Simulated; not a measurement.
# ScCl3 monolayer in a perpendicular field, part 4 of 4

Aim: how the ScCl3 monolayer screens a field along its normal, and what the field does to its bands. A positive field points along +c.

Plane-wave DFT, PBE-D3(BJ), built-in PAW (the session's first sound run).

So far. Step 17 (Response at this level): The induced dipole is that of a conductor 3.99 Å thick. Step 18 (Same geometry, cutoff 500 eV, functional r2SCAN): The dipole is 0.0759 e·Å.

## (19) Same geometry, cutoff 500 eV, functional r2SCAN (run 2)

Level of this step: plane-wave DFT, r2SCAN, built-in PAW.

The same run in the opposite field.

File input.yaml:

```yaml
crystal:
  lattice:
    - [6.3704090283, 0.0, 0.0]
    - [-3.1852045142, 5.516936051, 0.0]
    - [0.0, 0.0, 20.8464480067]
  atoms:
    - { symbol: Cl, position: [0.6411926181, 0.0, 0.4317282252] }
    - { symbol: Cl, position: [0.0, 0.6411926181, 0.4317282252] }
    - { symbol: Cl, position: [0.3588073819, 0.3588073819, 0.4317282252] }
    - { symbol: Sc, position: [0.3333333333, 0.6666666667, 0.5] }
    - { symbol: Sc, position: [0.6666666667, 0.3333333333, 0.5] }
    - { symbol: Cl, position: [0.3588073819, 0.0, 0.5682717748] }
    - { symbol: Cl, position: [0.0, 0.3588073819, 0.5682717748] }
    - { symbol: Cl, position: [0.6411926181, 0.6411926181, 0.5682717748] }
kpoints:
  mp_grid: { grid: [6, 6, 1] }
hamiltonian:
  xc: r2scan
scf:
  occupations: { method: fermi_dirac, width: 0.05 }
  convergence: { dr2_threshold: 1.0e-09 }
efield:
  axis: 3
  dipole_correction: true
  ramp_position: 0.9386
  ramp_width: 0.1228
  amplitude: -0.1
output:
  write_potential: true
  write_density: true
  volumetric_format: npy
```

Command:

```bash
$ dft run input.yaml --threads 4 --pin off --max-ram 12288MiB --backend cpu --events-out ev --progress --plain --runs-dir out
```

Numbers of over 12 decimals in the logs are rounded to 6 here.

The log of the run:

```text
[...]
Crystal: 8 atoms, lattice volume = 732.651 Å³
Basis set: ecut = 500 eV, 18635 PW (Γ), exchange–correlation on 192×192×640 points (64 copies of the dense FFT grid, shifted against one another)
Bands: 40, of which v1, the nominal top of the filled ones, is band 32 counted from 1 (31 counted from 0)
Symmetry: 6 space group operations
k-points: 7 of 36 (time reversal used)
[...]
k-point 0: bands = [... 28 lower, -5.9315, -5.9315, -5.7684, -5.7684, -1.1124, -1.1124, -1.0806, -1.0262, ... 4 higher]
  k-point 1: bands = [... 28 lower, -6.0249, -5.9527, -5.9005, -5.8101, -1.2235, -1.1717, -1.0990, -0.8813, ... 4 higher]
  k-point 2: bands = [... 28 lower, -6.2273, -6.0134, -5.8678, -5.8086, -1.3548, -1.3187, -1.0696, -0.9353, ... 4 higher]
  k-point 6: bands = [... 28 lower, -6.1744, -6.0633, -5.9062, -5.9062, -1.4297, -1.4297, -1.1429, -0.9138, ... 4 higher]
[key lines of the parts left out:]
SCF converged after 9 iterations
Free energy (F): -10801.801834 eV
Fermi energy:    -3.608321 eV
Dipole field:    D = -0.018751 V/Å  (p = -0.075920 e·Å, saw-weighted, corrected)
```

Wall time 11 s (4 threads of Intel Xeon Platinum 8375C at 2.90GHz (Ice Lake), shared host); peak memory 2.3 GiB; 43 s of CPU time.

The dipole is -0.0759 e·Å.

## (20) Response at this level

This step: plane-wave DFT, r2SCAN, built-in PAW; response to a field along the normal, atoms held.

The induced dipole is that of a conductor 3.91 Å thick.

## (21) Same geometry, cutoff 420 eV, functional HSE06

This step: plane-wave DFT, HSE06, built-in PAW.

The geometry is kept and the functional is HSE06; other changes against the main runs: SCF threshold 1.0e-10 → 1.0e-09 eV, k-mesh 12×12×1 → 6×6×1 and no dispersion term, which doesn't act on the electrons.

Changes to input.yaml since step 19:

```diff
@@ -17,3 +17,3 @@
 hamiltonian:
-  xc: r2scan
+  xc: hse06
 scf:
@@ -26,3 +26,3 @@
   ramp_width: 0.1228
-  amplitude: -0.1
+  amplitude: 0.1
 output:
```

The log of the run:

```text
[...]
Crystal: 8 atoms, lattice volume = 732.651 Å³
Basis set: ecut = 420 eV, 14385 PW (Γ)
Bands: 40, of which v1, the nominal top of the filled ones, is band 32 counted from 1 (31 counted from 0)
Symmetry: 6 space group operations
k-points: 7 of 36 (time reversal used)
[...]
k-point 1: bands = [... 28 lower, -6.6026, -6.5446, -6.4883, -6.3710, -0.6438, -0.6122, -0.5120, -0.2612]
  k-point 2: bands = [... 28 lower, -6.8114, -6.6210, -6.4542, -6.3843, -0.8257, -0.7561, -0.4993, -0.3209]
  k-point 6: bands = [... 28 lower, -6.7694, -6.6707, -6.4973, -6.4973, -0.9077, -0.9077, -0.6034, -0.2538]
  guard bands above this table: 4 of the run's 40 bands. The solve was not asked for them (output.publish_guard_bands: true or output.eigenvalues: true publishes all)
[key lines of the parts left out:]
Free energy (F): -10770.941301 eV
Fermi energy:    -3.632378 eV
Dipole field:    D = 0.018521 V/Å  (p = 0.074991 e·Å, saw-weighted, corrected)
```

It took 3.6 min on 4 threads; peak memory 9.6 GiB.

The dipole is 0.0750 e·Å.

## (22) Same geometry, cutoff 420 eV, functional HSE06 (run 2)

The same run in the opposite field.

Changes to input.yaml since step 21:

```diff
@@ -26,3 +26,3 @@
   ramp_width: 0.1228
-  amplitude: 0.1
+  amplitude: -0.1
 output:
```

The log of the run:

```text
[...]
Crystal: 8 atoms, lattice volume = 732.651 Å³
Basis set: ecut = 420 eV, 14385 PW (Γ)
Bands: 40, of which v1, the nominal top of the filled ones, is band 32 counted from 1 (31 counted from 0)
Symmetry: 6 space group operations
k-points: 7 of 36 (time reversal used)
[...]
--- Band table (eV; the first three rows and the last of 7) ---
  k-point 0: bands = [... 28 lower, -6.5322, -6.5322, -6.3226, -6.3226, -0.5175, -0.5175, -0.5037, -0.4021]
  k-point 1: bands = [... 28 lower, -6.6026, -6.5446, -6.4883, -6.3710, -0.6438, -0.6122, -0.5120, -0.2612]
  k-point 2: bands = [... 28 lower, -6.8114, -6.6210, -6.4542, -6.3843, -0.8257, -0.7561, -0.4993, -0.3209]
  k-point 6: bands = [... 28 lower, -6.7694, -6.6707, -6.4973, -6.4973, -0.9077, -0.9077, -0.6034, -0.2538]
[...]
[key lines of the parts left out:]
Free energy (F): -10770.941301 eV
Fermi energy:    -3.632378 eV
Dipole field:    D = -0.018521 V/Å  (p = -0.074991 e·Å, saw-weighted, corrected)
```

Wall time 3.8 min (4 threads); peak memory 9.6 GiB; 15 min of CPU time.

The dipole is -0.0750 e·Å.

## (23) The series together

Times are for 4 threads of Intel Xeon Platinum 8375C at 2.90GHz (Ice Lake), shared host. Results by setting:

```tsv
no.	functional	field	dipole along the normal (e·Å)	time	memory (GiB)
1	lda	0.1 V/Å	0.07802	4.7 s	1.1
2	lda	-0.1 V/Å	-0.07802	5.1 s	1.0
3	pbe	0.1 V/Å	0.07742	5.1 s	1.1
4	pbe	-0.1 V/Å	-0.07742	4.8 s	1.1
5	r2scan	0.1 V/Å	0.07592	11 s	2.3
6	r2scan	-0.1 V/Å	-0.07592	11 s	2.3
7	hse06	0.1 V/Å	0.07499	3.6 min	9.6
8	hse06	-0.1 V/Å	-0.07499	3.8 min	9.6
```

## (24) Response at this level

This step: plane-wave DFT, HSE06, built-in PAW; response to a field along the normal, atoms held.

The induced dipole is that of a conductor 3.86 Å thick.

## (25) A changed input

This step: plane-wave DFT, PBE-D3(BJ), built-in PAW.

An input spoilt on purpose, to show how the run answers: it repeats the earlier run at 0.1 V/Å with efield.ramp_width from 0.1228 to 0.9, and scf.max_iter set to 50.

Changes to input.yaml since step 22:

```diff
@@ -15,8 +15,13 @@
 kpoints:
-  mp_grid: { grid: [6, 6, 1] }
+  mp_grid: { grid: [12, 12, 1] }
+  band_path:
+    path: [[0, 0, 0], [0.5, 0, 0], [0.33333333, 0.33333333, 0], [0, 0, 0]]
+    npoints: 16
 hamiltonian:
-  xc: hse06
+  xc: pbe
+  dispersion: d3bj
 scf:
   occupations: { method: fermi_dirac, width: 0.05 }
-  convergence: { dr2_threshold: 1.0e-09 }
+  convergence: { dr2_threshold: 1.0e-10 }
+  max_iter: 50
 efield:
@@ -25,4 +30,4 @@
   ramp_position: 0.9386
-  ramp_width: 0.1228
-  amplitude: -0.1
+  ramp_width: 0.9
+  amplitude: 0.1
 output:
```

The log of the run:

```text
Engine: dft, x86_64-unknown-linux-gnu
Pseudopotentials: kind: paw
Pseudopotential: Cl, paw, valence charge 7, recommended cutoff 420 eV (normal), Cl.paw
Pseudopotential: Sc, paw, valence charge 11, recommended cutoff 420 eV (normal), Sc.paw
Functional definition: PBE
  parameter kappa = 0.804
  parameter beta = 0.066725
  exchange = pbe_x(kappa = kappa, mu = beta*pi^2/3)
  correlation = pbe_c(beta = beta)
Crystal: 8 atoms, lattice volume = 732.651 Å³
Basis set: ecut = 420 eV, 14385 PW (Γ)
Bands: 40, of which v1, the nominal top of the filled ones, is band 32 counted from 1 (31 counted from 0)
Symmetry: 6 space group operations
k-points: 19 of 144 (time reversal used)
Non-local potential: Cl, projectors of the file, l = 0: 2, l = 1: 2, l = 2: 2
Non-local potential: Sc, projectors of the file, l = 0: 3, l = 1: 2, l = 2: 3, l = 3: 1
PAW form: soft (Blöchl's): semilocal exchange-correlation on the pseudo side does not see the compensation charge
PAW one-centre angular grid: Cl, 110 points (default); XC on 64 Gauss nodes
PAW one-centre angular grid: Sc, 590 points (default); XC on 64 Gauss nodes
Initial density: superposition of atomic densities (neutral atoms: chi_scale 0, normalization atom, screened)
Initial wavefunctions: pseudopotential atomic-orbital guess
Functional: x = pbe(κ = 0.804, μ = 0.219515), c = pbe(β = 0.066725)
Error: efield: ion 0 (Cl) at fractional coordinate 0.4317 along the field axis lies inside the sawtooth ramp with 2 of the planes that the density is read on at each end, [0.9247, 0.8525] — the ramp must sit in vacuum (an ion there feels the fictitious reversed slope); set or move the ramp (efield.ramp_position / ramp_width) or move the geometry
```

Elapsed: 0.56 s, on 4 threads; peak memory 0.73 GiB.

The program refused the input before any cycle.

The program's message: “Error: efield: ion 0 (Cl) at fractional coordinate 0.4317 along the field axis lies inside the sawtooth ramp with 2 of the planes that the density is read on at each end, [0.9247, 0.8525] — the ramp m …”

The fault put into the input: a ramp so wide that it reaches the atoms.

## (26) A changed input: basis.ecutwfc = "550 eV"

Another changed input: it repeats the earlier run at 0.1 V/Å with basis.ecutwfc to 550 eV.

Changes to input.yaml since step 25:

```diff
@@ -25,3 +25,2 @@
   convergence: { dr2_threshold: 1.0e-10 }
-  max_iter: 50
 efield:
@@ -30,3 +29,3 @@
   ramp_position: 0.9386
-  ramp_width: 0.9
+  ramp_width: 0.1228
   amplitude: 0.1
@@ -36 +35,3 @@
   volumetric_format: npy
+basis:
+  ecutwfc: "550 eV"
```

The log of the run:

```text
[...]
Crystal: 8 atoms, lattice volume = 732.651 Å³
Basis set: ecut = 550 eV, 21427 PW (Γ)
Bands: 40, of which v1, the nominal top of the filled ones, is band 32 counted from 1 (31 counted from 0)
Symmetry: 6 space group operations
k-points: 19 of 144 (time reversal used)
[...]
SCF iter   1: F=—  HF=-10768.162341 eV  |F-HF|=—  |Δ(HF+E_count)|=         —  Δρ=2.00e-2  dr2=4.48e0  ethr=3.10e-3  p=0.090 e·Å  D=2.22e-2 V/Å  ΔV_dip=-0.46 eV  dr2_dipole=3.13e-4  V_vac-E_F(+/−)=7.44/6.13 eV  ⟨swp⟩=6.8  Hψ=3369  notcnv=0
[...]
SCF iter  11: F=-10766.904384 eV  HF=-10766.904384 eV  |F-HF|=1.27e-10  |Δ(HF+E_count)|=   1.48e-9  Δρ=8.91e-8  dr2=5.72e-11  ethr=1.00e-12  p=0.077 e·Å  D=1.91e-2 V/Å  ΔV_dip=-0.40 eV  dr2_dipole=5.63e-15  V_vac-E_F(+/−)=6.89/5.52 eV  ⟨swp⟩=11.6  Hψ=2403  notcnv=0
SCF 1 converged in 11 iterations: F = -10766.904384 eV  dr2 = 5.72e-11
[...]
SCF converged after 11 iterations
Free energy (F): -10766.904384 eV
[...]
Internal energy: -10766.904384 eV  (E = F + TS)
E sigma→0 (E₀):  -10766.904384 eV
Fermi energy:    -3.445306 eV
Dipole field:    D = 0.019121 V/Å  (p = 0.077417 e·Å, saw-weighted, corrected)
Work function:   not extracted (applied field tilts the vacuum); planar V_es + V_field profile in the machine report
[...]
--- Band table (eV; the first three rows and the last of 19) ---
  k-point 0: bands = [... 28 lower, -5.5408, -5.5408, -5.3711, -5.3711, -1.1794, -1.1794, -1.1562, -1.1047, ... 4 higher]
  k-point 1: bands = [... 28 lower, -5.5525, -5.5333, -5.4331, -5.3848, -1.2268, -1.1800, -1.1756, -1.0470, ... 4 higher]
  k-point 2: bands = [... 28 lower, -5.6289, -5.5623, -5.5106, -5.4143, -1.2907, -1.2417, -1.1652, -0.9585, ... 4 higher]
  k-point 18: bands = [... 28 lower, -5.7806, -5.6735, -5.5185, -5.5185, -1.4913, -1.4913, -1.2113, -0.9868, ... 4 higher]
```

Elapsed: 32 s, on 4 threads; peak memory 2 GiB; 2 min of CPU time.

Numbers from this step:

```yaml
gap_on_the_k_mesh: 3.865 eV
dipole_along_the_normal: 0.07742 e·Å
gap_along_the_path: 3.865 eV
smallest_direct_gap_along_the_path: 3.865 eV
gap_the_smaller_of_path_and_mesh: 3.865 eV
```

The electronic bands at the labelled points (eV, zero at the Fermi level of the run, which the smearing sets inside the gap):

```tsv
point	band 29	band 30	band 31	band 32	band 33	band 34	band 35	band 36
Γ	-2.10	-2.10	-1.93	-1.93	2.27	2.27	2.29	2.34
halfway	-2.38	-2.15	-2.05	-1.99	2.10	2.12	2.29	2.47
M	-2.31	-2.20	-2.05	-1.92	1.94	2.01	2.33	2.40
halfway	-2.26	-2.21	-2.05	-2.01	1.95	1.98	2.28	2.43
K	-2.34	-2.23	-2.07	-2.07	1.95	1.95	2.23	2.46
halfway	-2.22	-2.19	-2.05	-2.05	2.07	2.08	2.29	2.46
Γ	-2.10	-2.10	-1.93	-1.93	2.27	2.27	2.29	2.34
```

```tsv
quantity	this run	earlier run	difference
dipole along the normal (e·Å)	0.07742	0.07742	1.3e-6
gap along the path (eV)	3.865	3.865	-9.0e-6
smallest direct gap along the path (eV)	3.865	3.865	-9.0e-6
gap on the k-mesh (eV)	3.865	3.865	-9.0e-6
```

Nothing in the table moves by 0.01 in its unit (for the dipole 0.5 % and 5e-5 e·Å).

## (27) What came out

```yaml
gap_without_field: 3.87 eV
ionisation_energy_upper_face: 8.16 eV
electron_affinity_upper_face: 4.29 eV
equivalent_conductor_thickness_atoms_held: 3.99 Å
equivalent_conductor_thickness_atoms_relaxed: 4.37 Å
equivalent_conductor_thickness_lda: 4.02 Å
equivalent_conductor_thickness_pbe: 3.99 Å
equivalent_conductor_thickness_r2scan: 3.91 Å
equivalent_conductor_thickness_hse06: 3.86 Å
```

**Reading.** The induced dipole equals that of a perfect conductor 3.99 Å thick, while the outer atoms lie 2.85 Å apart; an out-of-plane ε follows only once a thickness t is chosen, by 1 − 1/ε = 3.99 Å / t. The gap goes from 3.87 eV to 3.83 eV at 0.5 V/Å. Letting the atoms follow the field adds 0.39 Å to the equivalent conductor thickness: the ionic part of the response. Across the functionals the thickness runs from 3.86 to 4.02 Å; those runs use a coarser k-mesh, so they are to be compared with each other. Semilocal functionals give gaps that are too small, and excitons are not included.

[Logs are printed without paths, hosts, clocks, repeated set-up lines and the standing remarks that a program may print on its own settings, such as how far it seeks lower states.]

[Hosts, paths, dates, database ids (printed as entryN), source tags and the programs' standing remarks are cut or masked in the printed files.]

[Maps of the electrostatic potential energy from the program leave out the sawtooth potential of an applied field or a dipole correction, so their vacuum need not be flat; planar profiles and work functions include it.]
